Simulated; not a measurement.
# Quasiparticle gap of WS2/WSe2 (heterobilayer), part 2 of 2

How far does one-shot GW move the PBE gap of WS2/WSe2 (heterobilayer)?

PBE, then G0W0 on it, plane waves, PAW. Known limits of the many-body steps: finite bands, screening cutoff and k mesh; no spin-orbit coupling in G0W0.

So far. Step 2 (Relaxing the structure): The program's warnings for this run: band table not solved further. Step 3 (The PBE band structure): Over mesh and path the gap is 0.978 eV, direct, at k = (0.333, 0.333, 0.000). The program's warnings for this run: xc potential rough in thin density.

In doubt: masses and optical values from hybrid runs of this build are listed as unsure (in some of the runs), which bears on the screening that GW takes from such a start.

## Step 4: The quasiparticle correction

G0W0 replaces the xc potential by a self-energy built once from the orbitals of the start. Levels are corrected in the window of bands that the input names, at points of the mesh.

This step: G0W0 on PBE, plane waves, PAW.

File input.yaml:

```yaml
crystal:
  lattice:
    - [3.2169147064, 0.0, 0.0]
    - [-1.6084573532, 2.7859298575, 0.0]
    - [0.0, 0.0, 42.2]
  atoms:
    - { symbol: W, position: [0.3333333333, 0.6666666667, 0.4241976863] }
    - { symbol: S, position: [0.6666666667, 0.3333333333, 0.4610237451] }
    - { symbol: S, position: [0.6666666667, 0.3333333333, 0.3873417235] }
    - { symbol: W, position: [0.6666666667, 0.3333333333, 0.5721340865] }
    - { symbol: Se, position: [0.3333333333, 0.6666666667, 0.6126582765] }
    - { symbol: Se, position: [0.3333333333, 0.6666666667, 0.5316312001] }
  periodic: [true, true, false]
kpoints:
  mp_grid: { grid: [9, 9, 1] }
hamiltonian:
  xc: pbe
scf:
  occupations: { method: fixed }
  convergence: { dr2_threshold: 1.0e-10 }
gw:
  n_empty_bands: 733
  ecut_chi: 90.0
  qp_bands: [v2, c2]
  qp_kpoints: band_edges
  screening: { model: contour_deformation }
```

Started as:

```
$ dft run input.yaml --threads 3 --pin off --max-ram 92160MiB --backend cuda --events-out ev --progress --plain --runs-dir out --devices 1 --max-vram 13GiB  # rebuilt from the run's record
```

Numbers of over 12 decimals in the logs are rounded to 6 here.

The log of the run:

```text
GPUs: using 1 of 1 available (devices: 1).
[...]
GPU FFT provider: cuFFT
GPU libraries: cuBLAS 13.8.2, cuFFT 12.4.0, cuSOLVER 12.3.4
Crystal: 6 atoms, lattice volume = 378.201 Å³
Basis set: ecut = 420 eV, 7521 PW (Γ)
Bands: 44, of which v1, the nominal top of the filled ones, is band 36 counted from 1 (35 counted from 0)
Symmetry: 6 space group operations
[...]
k-points: 12 of 81 (time reversal used)
[...]
GPU buffer pool allocated for 165888 grid points (all kernels)
[...]
SCF iter   1: F=—  HF=-33515.924064 eV  |F-HF|=—  |Δ(HF+E_count)|=         —  Δρ=2.84e-3  dr2=7.32e-2  ethr=1.77e-3  ⟨swp⟩=7.2  Hψ=2444  notcnv=0  defer=68
[...]
SCF iter  14: F=-33515.933293 eV  HF=-33515.933293 eV  |F-HF|=2.62e-10  |Δ(HF+E_count)|=  2.04e-10  Δρ=6.24e-8  dr2=1.61e-11  ethr=1.00e-12  ⟨swp⟩=18.2  Hψ=2895  notcnv=0
SCF 1 converged in 14 iterations: F = -33515.933293 eV  dr2 = 1.61e-11
[...]
the band table was solved once the SCF had ended and its energy, with any forces and stress, was formed, with the checks that follow a solve (2949 applications of the Hamiltonian). They found nothing against the state; the energy, forces and stress were not computed again (output.eigenvalues in the input reference)
[...]
WARN: eigensolver did not converge (k=7): 2 band(s) unlocked after 6 eigensolves, warm-restarted (20 sweeps on the last) at ethr=1.60e-11 eV (storage-precision floor; scheduled 1.00e-12 eV) (lowest unlocked band 772, counted from 0; max residual 1.06e-4 eV among the unlocked bands, 1.06e-4 eV over every band; other slots of this pass that fall short are told together in one closing line; warning suppressed until the next SCF loop or pass starts)
G₀W₀ screening: q 1/12
[... further progress lines ...]
[...]
SCF converged after 14 iterations
Free energy (F): -33515.933293 eV
[...]
Internal energy: -33515.933293 eV  (E = F + TS)
E sigma→0 (E₀):  -33515.933293 eV
Fermi energy:    -5.039701 eV
[...]
--- Band table (eV; the first three rows and the last of 12) ---
  k-point 0: bands = [... 32 lower, -5.9983, -5.9983, -5.8498, -5.1051, -2.9252, -2.9252, -2.7344, -2.7344, ... 4 higher]
  k-point 1: bands = [... 32 lower, -6.3258, -6.1219, -5.8713, -5.3741, -3.0616, -2.9994, -2.9057, -2.5726, ... 4 higher]
  k-point 2: bands = [... 32 lower, -6.6334, -6.4861, -6.3230, -5.9880, -3.4395, -3.1906, -3.0309, -2.6938, ... 4 higher]
  k-point 11: bands = [... 32 lower, -7.9144, -7.5713, -5.7541, -5.0397, -4.0613, -3.0608, -2.7248, -2.0418, ... 4 higher]
--- G₀W₀: contour deformation, 7 samples at zero and on the imaginary axis and 2 off it, 81 q-points, 733 empty bands' worth ---
  eigenvalues of the whole cell's RPA ε∞ on this k-mesh (on a slab, of 1 + 4πα/V) = 1.2499, 5.0078, 5.0078; static W/v taken at q = 0 is 0.372448
  band pass: the eigensolver left bands unlocked in 1 slot; of largest residual, k=7: 1 band unlocked, the lowest band 773 (counted from 1), max residual 4.14e-5 eV over all its bands; `*` marks the rows of those k-points, and any row can be off: every row's sums read bands of every k-point
  bands read: the sum over 769 bands ends inside a degenerate multiplet in 1 slot, whose members it reads at an even weight; the widest, k=0: bands 769 to 770 (counted from 1) at 1/2 each
  gw.qp_kpoints: band_edges: 9 of 12 stored k-points solved, in 1 pass; an edge of the gap read off the rows below is read off those points alone
    valence top: of the k-points left out ik 7 came nearest to being solved in a further pass, in band 36 (counted from 1, as in the quasiparticle table): it holds the edge there only if its correction is more favourable than any solved in that band by at least 0.598 eV; those differ by 0.204 eV
    conduction bottom: of the k-points left out ik 5 came nearest to being solved in a further pass, in band 37 (counted from 1, as in the quasiparticle table): it holds the edge there only if its correction is more favourable than any solved in that band by at least 0.513 eV; those differ by 0.179 eV
    ik  band        ε_KS         Σx   Σc(E_QP)       V_xc       Z   E_QP_lin       E_QP  E_QP is
     0    35     -5.8498   -18.1655     0.9498   -16.9313  0.7379    -6.1358    -6.1341  root
     0    36     -5.1051   -19.0748     0.6058   -18.2624  0.7450    -5.3123    -5.3117  root
     0    37     -2.9252   -13.6498    -4.0648   -18.2529  0.7416    -2.3795    -2.3869  root
     0    38     -2.9252   -13.6498    -4.0648   -18.2529  0.7416    -2.3795    -2.3869  root
     1    35     -5.8713   -18.4479     0.9831   -17.1874  0.7381    -6.1503    -6.1487  root
     1    36     -5.3741   -19.0754     0.7697   -18.0852  0.7440    -5.5953    -5.5945  root
     1    37     -3.0616   -13.3896    -3.9307   -17.8005  0.7380    -2.5756    -2.5814  root
     1    38     -2.9994   -13.7756    -4.0186   -18.2855  0.7418    -2.5021    -2.5081  root
     3    35     -6.3848   -18.5179     1.3623   -16.8656  0.7302    -6.6768    -6.6749  root
     3    36     -5.9782   -18.9807     1.5709   -17.0390  0.7470    -6.3519    -6.3489  root
     3    37     -3.2471   -15.2931    -4.1434   -19.9318  0.7308    -2.7455    -2.7518  root
     3    38     -3.2050   -13.8638    -3.9930   -18.2623  0.7388    -2.7954    -2.7995  root
     4    35     -6.2028   -17.9543     1.4104   -16.1747  0.7426    -6.5760    -6.5720  root
     4    36     -5.7375   -18.3809     1.5622   -16.4079  0.7538    -6.1519    -6.1484  root
     4    37     -3.0652   -16.3444    -4.4736   -21.3411  0.7245    -2.5341    -2.5421  root
     4    38     -2.6814   -15.2686    -4.5362   -20.2665  0.7179    -2.2120    -2.2197  root
     6    35     -6.5146   -18.6726     1.7606   -16.4950  0.7430    -6.9357    -6.9316  root
     6    36     -5.8445   -19.3288     1.2018   -17.8594  0.7388    -6.1137    -6.1121  root
     6    37     -3.7112   -13.4003    -3.6136   -17.3899  0.7486    -3.3324    -3.3352  root
     6    38     -3.2772   -13.8379    -3.8041   -18.0473  0.7437    -2.8683    -2.8719  root
     8    35     -6.3265   -18.4536     1.1328   -17.0292  0.7402    -6.6198    -6.6181  root
     8    36     -5.5006   -18.0953     1.0647   -16.7001  0.7488    -5.8331    -5.8310  root
     8    37     -3.1275   -16.3391    -4.2813   -21.1164  0.7247    -2.6247    -2.6316  root
     8    38     -2.5121   -15.5007    -4.5930   -20.5502  0.7175    -2.0485    -2.0557  root
     9    35     -6.4888   -19.2503     1.1426   -17.8715  0.7331    -6.7262    -6.7250  root
     9    36     -5.6557   -18.8273     0.9952   -17.5751  0.7397    -5.9140    -5.9127  root
     9    37     -3.5758   -13.5684    -3.6211   -17.5485  0.7484    -3.2142    -3.2168  root
     9    38     -3.0371   -13.7857    -3.7645   -17.9295  0.7428    -2.6542    -2.6577  root
    10    35     -6.1278   -18.7443     0.7405   -17.7827  0.7399    -6.3498    -6.3489  root
    10    36     -5.3579   -18.3086     0.7097   -17.3463  0.7441    -5.6116    -5.6105  root
    10    37     -3.5195   -15.8434    -3.8154   -20.1096  0.7343    -3.0640    -3.0688  root
    10    38     -2.8146   -15.0416    -3.9294   -19.3635  0.7377    -2.4183    -2.4221  root
    11    35     -5.7541   -18.7446     0.3914   -18.1608  0.7428    -5.9471    -5.9465  root
    11    36     -5.0397   -18.3564     0.4444   -17.6855  0.7454    -5.2670    -5.2662  root
    11    37     -4.0613   -15.7870    -3.4910   -19.7193  0.7422    -3.6163    -3.6200  root
    11    38     -3.0608   -15.7576    -3.8050   -19.9776  0.7395    -2.6421    -2.6458  root
```

Wall time 1.8 min (1 × NVIDIA H100 80GB HBM3 (shared by 6 runs) with 3 threads of AMD EPYC 7R13 (Zen 3), shared host); peak memory 3.7 GiB.

This step gave:

| Item | Value |
| --- | --- |
| bands summed | 769 |
| plane waves in the screening matrix | 791 |
| q-points in the mesh | 81 |
| G0W0 gap over the corrected points | 1.646 eV |
| k of the valence top | 0.3333, 0.3333, 0 |
| k of the conduction bottom | 0.3333, 0.3333, 0 |
| starting gap on the mesh | 0.9784 eV |
| Z at the valence top | 0.7454 |
| Z at the conduction bottom | 0.7422 |
| least direct G0W0 gap over the corrected points | 1.646 eV |

Over 9 of 12 irreducible mesh points the G0W0 gap is 1.646 eV, direct, at k = (0.333, 0.333, 0.000). The PBE gap of this run on the mesh is 0.978 eV. The two states that bound the G0W0 gap lie that far apart at the start, so the correction of the gap is 1.646 − 0.978 = +0.668 eV. The program's warnings for this run: eigensolver not converged.

Labels follow the order of the start: v1 is the top filled band, c1 the lowest empty one; levels that stay degenerate share a row, the window can cut a multiplet, doubted levels are not marked in this list, bands outside the window were not corrected, and the list may be a part of the corrected levels. The levels before and after the correction (eV, zero at the valence-band top of each column):

|  | conduction bottom | valence top |
| --- | --- | --- |
| Kohn-Sham | 0.98 | 0.00 |
| G0W0 | 1.65 | 0.00 |

|  | level | occupation | energy (eV) |
| --- | --- | --- | --- |
| Kohn-Sham | (0.333 0.333 0) v2 | 2 | -0.714 |
| Kohn-Sham | (0.333 0.333 0) v1 | 2 | 0.000 |
| Kohn-Sham | (0.333 0.333 0) c1 | 0 | 0.978 |
| Kohn-Sham | (0.333 0.333 0) c2 | 0 | 1.979 |
| G0W0 | (0.333 0.333 0) v2 | 2 | -0.680 |
| G0W0 | (0.333 0.333 0) v1 | 2 | 0.000 |
| G0W0 | (0.333 0.333 0) c1 | 0 | 1.646 |
| G0W0 | (0.333 0.333 0) c2 | 0 | 2.620 |

The parts of the quasiparticle energy for the two states that bound the G0W0 gap, in eV on the run's own scale (QP = start + Σx + Σc − Vxc, with Σc at the quasiparticle energy):

| edge | k | band | start | Σx | Σc | Vxc | Z | QP |
| --- | --- | --- | --- | --- | --- | --- | --- | --- |
| valence top | (0.333, 0.333, 0.000) | 36 | −5.040 | −18.356 | 0.444 | −17.686 | 0.745 | −5.266 |
| conduction bottom | (0.333, 0.333, 0.000) | 37 | −4.061 | −15.787 | −3.491 | −19.719 | 0.742 | −3.620 |

## Step 5: Spin-orbit coupling

This run has two-component orbitals with spin-orbit coupling.

This step: DFT, PBE with spin-orbit coupling, plane waves, PAW.

input.yaml, the sections that differ from step 4:

```yaml
kpoints:
  mp_grid: { grid: [9, 9, 1] }
  band_path:
    path: [[0.0, 0.0, 0.0], [0.5, 0.0, 0.0], [0.3333333333, 0.3333333333, 0.0]]
    npoints: 1
scf:
  occupations: { method: fermi_dirac, width: 0.02 }
  n_extra_bands: 12
magnetization:
  noncollinear: true
  spin_orbit: true
output:
  eigenvalues: true
  forces: true
  stress: true
  write_density: true
  write_potential: true
  elf: true
  volumetric_format: npy
# crystal, hamiltonian: as in step 4
# gw: removed
```

The log of the run:

```text
[...]
GPUs: using 1 of 1 available (devices: 1).
[...]
non-collinear run that drives no moment, with spin-orbit: no starting moment large enough to seed its density (crystal.atoms[].spin), no starting occupations that ask for one, no magnetisation constraint and no magnetic field, so the semilocal B_xc is pinned to zero
[...]
GPU FFT provider: cuFFT
GPU libraries: cuBLAS 13.8.2, cuFFT 12.4.0, cuSOLVER 12.3.4
Crystal: 6 atoms, lattice volume = 378.201 Å³
Basis set: ecut = 420 eV, 7521 PW (Γ), exchange–correlation on 48×48×576 points (8 copies of the dense FFT grid, shifted against one another)
Bands: 84, of which v1, the nominal top of the filled ones, is band 72 counted from 1 (71 counted from 0)
Symmetry: 6 space group operations + 6 with time reversal
[...]
k-points: 12 of 81 (time reversal used)
Projection manifold: j_resolved (fully-relativistic pseudo-atomic orbitals)
[...]
GPU buffer pool allocated for 165888 grid points (all kernels)
[...]
SCF iter   1: F=—  HF=-33566.141933 eV  |F-HF|=—  |Δ(HF+E_count)|=         —  Δρ=2.21e-2  dr2=2.58e0  dr2_m=0.00e0 (ungated)  ethr=3.10e-3  |M|=0.00e0 ∫|m|=0.00e0 μB  |m|>n=0.0e0 m-floor=0.0e0 τ_xc=0.0e0  β_m=0.30  ⟨swp⟩=11.2  Hψ=6442  notcnv=0
[...]
spin=Noncollinear: Resta preconditioning applied to the charge; magnetization (m_x, m_y, m_z) channels mix plain (no charge-response kernel on spin).
[...]
Absolute magnetization: 0.0000 μB (∫|m|)
  site 0: m = (+0.0000, +0.0000, +0.0000) μB, |m| = 0.0000 μB  (R = 1.00 Å)
  site 1: m = (+0.0000, +0.0000, +0.0000) μB, |m| = 0.0000 μB  (R = 1.00 Å)
  site 2: m = (+0.0000, +0.0000, +0.0000) μB, |m| = 0.0000 μB  (R = 1.00 Å)
  site 3: m = (+0.0000, +0.0000, +0.0000) μB, |m| = 0.0000 μB  (R = 1.04 Å)
  site 4: m = (+0.0000, +0.0000, +0.0000) μB, |m| = 0.0000 μB  (R = 1.04 Å)
  site 5: m = (+0.0000, +0.0000, +0.0000) μB, |m| = 0.0000 μB  (R = 1.04 Å)
Free energy (F): -33565.468412 eV
[...]
Internal energy: -33565.468412 eV  (E = F + TS)
E sigma→0 (E₀):  -33565.468412 eV
Fermi energy:    -4.456281 eV
[...]
--- Forces (eV/Å), atoms counted from 1 ---
  atom   1  W      0.00000000     0.00000000    -0.09032783
  atom   2  S      0.00000000    -0.00000000    -0.02381198
  atom   3  S     -0.00000000     0.00000000    -0.11070869
  atom   4  W     -0.00000000    -0.00000000     0.07494882
  atom   5  Se     0.00000000     0.00000000     0.13987761
  atom   6  Se     0.00000000     0.00000000     0.01000788
  max |Σ_I F_I| component: 1.42e-5 eV/Å
--- 2D stress c σ (N/m, compression-positive) ---
        4.242791       0.000000       0.000000
        0.000000       4.242791       0.000000
        0.000000       0.000000       0.000000
  P = ½ c Tr σ = 4.2428 N/m
--- Band table (eV; the first three rows and the last of 12) ---
  k-point 0: bands = [... 68 lower, -5.7400, -5.7400, -5.0563, -5.0563, -2.9949, -2.9949, -2.9490, -2.9490, ... 8 higher]
  k-point 1: bands = [... 68 lower, -5.8308, -5.7824, -5.3535, -5.3052, -3.1981, -3.1558, -2.9569, -2.9255, ... 8 higher]
  k-point 2: bands = [... 68 lower, -6.2977, -6.2900, -5.9255, -5.9229, -3.5005, -3.4860, -3.1811, -3.1679, ... 8 higher]
  k-point 11: bands = [... 68 lower, -5.9581, -5.5309, -5.2320, -4.8211, -4.0863, -4.0620, -3.1813, -3.0691, ... 8 higher]
[key lines of the parts left out:]
SCF converged after 12 iterations
Magnetization: |M| = 0.0000 μB,  M = (+0.0000, +0.0000, +0.0000) μB
```

Run time: 13 s. Hardware: 1 × NVIDIA H100 80GB HBM3 (shared by 6 runs) with 3 threads; peak memory 1.4 GiB.

Numbers from this step:

```yaml
gap: 0.7348 eV
valence_top_at: K
conduction_bottom_at: K
least_direct_gap: 0.7348 eV
cell_height: 42.2 Å
thickness_between_outer_atoms: 9.508 Å
ionisation_potential_top_face: 4.770 eV
electron_affinity_top_face: 4.035 eV
```

Over mesh and listed points the gap is 0.735 eV, direct, at k = (0.333, 0.333, 0.000). PBE+SOC against PBE: 0.735 − 0.978 = −0.243 eV, with the same mesh, set of files (read in its fully relativistic form for the spin-orbit run) and cutoff, and both edges at the same k points. The spin-orbit run sees mesh and listed points alone, so its gap is an upper bound: the coupling can move an edge off these points, the more so as this crystal has no centre of inversion, and the change over the zone, its sign included where it is small, is not known. The program's warnings for this run: xc potential rough in thin density.

## Step 6: Side by side

Each gap is the least one over the points named; times are wall times on shared hosts, not benchmarks. A G0W0 time includes the run's own self-consistent start. Runs with listed points see these and the mesh alone, so an edge that moves elsewhere is missed. Rows marked * are further runs, not shown as steps, whose inputs differ from the G0W0 step on the same start in the columns given; solver thresholds can differ too.

| level | mesh | files, cutoff | bands summed, screening | points | gap (eV) | valence top | conduction bottom | least direct gap (eV) | time |
| --- | --- | --- | --- | --- | --- | --- | --- | --- | --- |
| PBE | 9×9×1 | soft_2 PAW, 420 eV | - | mesh and path | 0.978 | (0.333, 0.333, 0.000) | (0.333, 0.333, 0.000) | 0.978 | 9.9 s |
| PBE+SOC | 9×9×1 | soft_2 PAW, 420 eV | - | mesh and listed points | 0.735 | (0.333, 0.333, 0.000) | (0.333, 0.333, 0.000) | 0.735 | 13 s |
| G0W0@PBE* | 9×9×1 | soft_2 PAW, 420 eV | 339, 50 eV | 9 of 12 irreducible mesh points | 1.662 | (0.333, 0.333, 0.000) | (0.333, 0.333, 0.000) | 1.662 | 38 s |
| G0W0@PBE | 9×9×1 | soft_2 PAW, 420 eV | 769, 90 eV | 9 of 12 irreducible mesh points | 1.646 | (0.333, 0.333, 0.000) | (0.333, 0.333, 0.000) | 1.646 | 1.8 min |

## Step 7: What came out

| Item | Value |
| --- | --- |
| PBE gap over mesh and path | 0.978 eV, direct, at k = (0.333, 0.333, 0.000) |
| G0W0@PBE gap over 9 of 12 irreducible mesh points | 1.646 eV, direct, at k = (0.333, 0.333, 0.000) |
| PBE+SOC gap over mesh and listed points | 0.735 eV |
| GW settings | 9×9×1 mesh, 733 empty bands, screening to 90 eV |
| known limits | finite bands, screening cutoff and k mesh; no spin-orbit coupling in G0W0 |

**Reading.** Over 9 of 12 irreducible mesh points the G0W0 gap is 1.646 eV, direct, at k = (0.333, 0.333, 0.000). The PBE gap of this run on the mesh is 0.978 eV. The two states that bound the G0W0 gap lie that far apart at the start, so the correction of the gap is 1.646 − 0.978 = +0.668 eV. The valence state moves by −5.266 − (−5.040) = −0.226 eV and the conduction state by −3.620 − (−4.061) = +0.441 eV, on the run's own scale; with 339 bands the edge states move by +0.055 and +0.739 eV, so the split between the edges depends on the bands and cutoff. Both edges that PBE shows over mesh and path lie at k points where levels were corrected. Levels at other points were not corrected, so a lower G0W0 gap elsewhere in the zone is not ruled out. From 339 bands and 50 eV to 769 bands and 90 eV the gap moves by 1.646 − 1.662 = −0.016 eV; bands and screening cutoff rise together, so their parts are not told apart. Two runs can't test a law of convergence, so the limit is not known. G0W0 on other starts in this series, not shown as steps and not all at these settings: 1.790 eV on HSE06 (9×9×1, soft_2 PAW, 376 bands, 54 eV). PBE+SOC against PBE: 0.735 − 0.978 = −0.243 eV, with the same mesh, set of files (read in its fully relativistic form for the spin-orbit run) and cutoff, and both edges at the same k points. The spin-orbit run sees mesh and listed points alone, so its gap is an upper bound: the coupling can move an edge off these points, the more so as this crystal has no centre of inversion, and the change over the zone, its sign included where it is small, is not known. What spin-orbit coupling does to the G0W0 levels was not computed, so no sum with the G0W0 gap is formed. For the G0W0 step: the program's warnings for this run: eigensolver not converged. For the further run with 339 bands on the 9×9×1 mesh, the program warns: eigensolver not converged. The G0W0 runs are scalar-relativistic. No pair of G0W0 runs that differ in the mesh alone is shown (9×9×1 is a supercell whose nearest images lie 29 Å apart), so the error from the mesh is not known here. G0W0 is shown with one set of atomic data (soft_2 PAW), so the error from the files is not known here.

[Paths, hosts, dates, memory and timing lines, banners, echoed tables and standing remarks are left out of the program output.]

[Logs are printed without paths, hosts, clocks, repeated set-up lines and the standing remarks that a program may print on its own settings, such as how far it seeks lower states.]

[Runs of the session that timed out or met a known fault of the program may be left out.]

[Cells called generated may have been cut or substituted from an entry of the Crystallography Open Database or the Materials Project.]

[Hosts, paths, dates, database ids (printed as entryN), source tags and the programs' standing remarks are cut or masked in the printed files.]
